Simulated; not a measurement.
```cif
data_tl2inf5
_symmetry_space_group_name_H-M 'P4/mmm'
_symmetry_Int_Tables_number 123
_cell_length_a 6.4636
_cell_length_b 6.4636
_cell_length_c 4.2472
_cell_angle_alpha 90.000
_cell_angle_beta 90.000
_cell_angle_gamma 90.000
_cell_volume 177.44
loop_
_atom_site_label
_atom_site_type_symbol
_atom_site_symmetry_multiplicity
_atom_site_Wyckoff_symbol
_atom_site_fract_x
_atom_site_fract_y
_atom_site_fract_z
_atom_site_occupancy
Tl1 Tl 2 e 0.50000 0.00000 0.50000 1
In1 In 1 a 0.00000 0.00000 0.00000 1
F1 F 4 j 0.22748 0.22748 0.00000 1
F2 F 1 b 0.00000 0.00000 0.50000 1
_calc_subject 'Tl2InF5, from a guessed structure to a relaxed one'
_calc_method 'DFT, PBE, plane-wave PAW, files of the set soft_1, scalar-relativistic, no spin, cell and ions relaxed at zero pressure; PAW set soft_1 (and 1 further level or step)'
_calc_program 'unnamed code'
_calc_settings_of_one_run 'cutoff 420 eV, 5×5×7 k-mesh, Fermi-Dirac occupations, smearing width 0.05 eV, PAW set soft 1'
_calc_cost '2 runs, 35 s in all on 4 threads of Intel Xeon Platinum 8375C at 2.90GHz (Ice Lake), shared host (the runs of this entry)'
_calc_notes 'Spin-orbit coupling is left out, which can matter for elements this heavy.'
_calc_space_group_relaxed 'P4/mmm'
_calc_conventional_cell 'a = 6.464, b = 6.464, c = 4.247 Å; α = 90.0°, β = 90.0°, γ = 90.0°'
_calc_volume_per_atom '22.18 Å³ (guess 17.82)'
```

[Logs are printed without paths, hosts, clocks, repeated set-up lines and the standing remarks that a program may print on its own settings, such as how far it seeks lower states.]

[Hosts, paths, dates, database ids (printed as entryN), source tags and the programs' standing remarks are cut or masked in the printed files.]
